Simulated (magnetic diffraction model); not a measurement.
# Which magnetic order? ScMnFeO4

Space group Imma (no. 74), a = 5.9790 Å, b = 6.0780 Å, c = 8.6660 Å.

| site | atom | x | y | z |
| --- | --- | --- | --- | --- |
| 4c | Fe | 1/4 | 3/4 | 3/4 |
| 4e | Mn | 0 | 1/4 | 0.8711 |
| 4b | Sc | 1/2 | 1/2 | 0 |
| 8i | O | 0.7661 | 3/4 | 0.5092 |
| 8h | O | 0 | 0.5286 | 0.7452 |

This is a made-up structure (elements placed in a structure type, unrelaxed), so the numbers test the method and describe no known phase.

Only Fe and Mn are taken to order (form factors of Fe3+ and Mn2+); orders and moment sizes are assumed, and not adapted to the symmetry. Radiation: neutrons of λ = 1.594 Å, 5° to 40°; isotropic B of 0.71 Å² (Fe), 0.76 Å² (Mn), 0.67 Å² (Sc) and 0.92 Å² (O). The intensities are simulated: I ∝ L Σ (|F_N|² + |F_M⊥|²) for unpolarised neutrons, with F_M = 2.695 fm/μB × Σ f(s) S exp(2πi Q·r) exp(−B s²) at Q = H ± k (one set where k and −k are equivalent), only the part normal to Q counting and L = 1/(sin²θ cos θ). For collinear order S is the moment m, which repeats by lattice and centring translations R with the sign exp(−2πi k·R). Form factors are spin-only for 3d ions and dipole or tabulated for f ions, scattering lengths are Sears's of 1992, and absorption is left out. A label names one of the reflections at its angle. The strongest nuclear line in the range is 100, and lines under 0.2 are left out.

Above the ordering temperature:

```
2θ (°)    index      I
 18.43  (0 1 1)   84.4
 18.64  (1 0 1)  100.0
 21.20  (0 0 2)    1.3
 30.41  (0 2 0)    2.4
 30.41  (1 1 2)    3.4
 35.57  (0 1 3)    5.2
 35.69  (1 0 3)    9.6
 35.91  (1 2 1)   16.3
 36.24  (2 1 1)    5.8
```

Below it (cell unchanged):

```tsv
2θ (°)	I
18.43	104.5
18.64	154.6
21.20	1.3
21.55	19.0
30.41	8.8
30.41	14.7
30.92	4.2
35.57	6.7
35.69	17.3
35.91	34.9
36.24	11.2
```

**Question.** Find the propagation vector, then choose among these models:
A. collinear moments along [101], 3.75 μB on Fe and 4.72 μB on Mn; signs + at (1/4, 3/4, 3/4), + at (3/4, 3/4, 3/4), − at (0, 1/4, 0.8711), − at (1/2, 1/4, 0.6289)
B. collinear moments along [101], 3.75 μB on Fe and 4.72 μB on Mn; signs + at (1/4, 3/4, 3/4), − at (3/4, 3/4, 3/4), − at (0, 1/4, 0.8711), − at (1/2, 1/4, 0.6289)
C. collinear moments along [010], 3.75 μB on Fe and 4.72 μB on Mn; signs + at (1/4, 3/4, 3/4), − at (3/4, 3/4, 3/4), − at (0, 1/4, 0.8711), − at (1/2, 1/4, 0.6289)
D. collinear moments along [010], 3.75 μB on Fe and 4.72 μB on Mn; signs + at (1/4, 3/4, 3/4), + at (3/4, 3/4, 3/4), − at (0, 1/4, 0.8711), − at (1/2, 1/4, 0.6289)

No line moves, and magnetic intensity falls on nuclear lines such as the one at 18.64°; new lines at (1 1 0) and (2 0 0) have whole indices that obey the lattice centring, at places with no nuclear intensity to speak of, so the magnetic cell equals the chemical primitive cell: k = 0.

Magnetic intensity, observed (below minus above) and for each model:

| 2θ (°) | index | observed | A | B | C | D |
| --- | --- | --- | --- | --- | --- | --- |
| 18.43 | (0 1 1) | 20.1 | 91.0 | 20.1 | 8.5 | 38.6 |
| 18.64 | (1 0 1) | 54.6 | 12.9 | 54.6 | 54.9 | 22.8 |
| 21.20 | (0 0 2) | <0.2 | 3.4 | <0.2 | <0.2 | 10.5 |
| 21.55 | (1 1 0) | 19.0 | <0.2 | 19.0 | 11.6 | <0.2 |
| 30.41 | (1 1 2) | 11.3 | 15.0 | 11.3 | 33.2 | 19.2 |
| 30.92 | (2 0 0) | 4.1 | 14.2 | 4.1 | 6.1 | 21.0 |
| 35.69 | (1 0 3) | 7.7 | 1.7 | 7.7 | 10.3 | 4.4 |
| 35.91 | (1 2 1) | 18.6 | 6.3 | 18.6 | 5.2 | 2.0 |

Model B matches.

The absence at (0 0 2) is telling: the sublattices cancel there.

The structure used: k = (0 0 0), collinear moments along [101], 3.75 μB on Fe and 4.72 μB on Mn; signs + at (1/4, 3/4, 3/4), − at (3/4, 3/4, 3/4), − at (0, 1/4, 0.8711), − at (1/2, 1/4, 0.6289).

[Logs are printed without paths, hosts, clocks, repeated set-up lines and the standing remarks that a program may print on its own settings, such as how far it seeks lower states.]
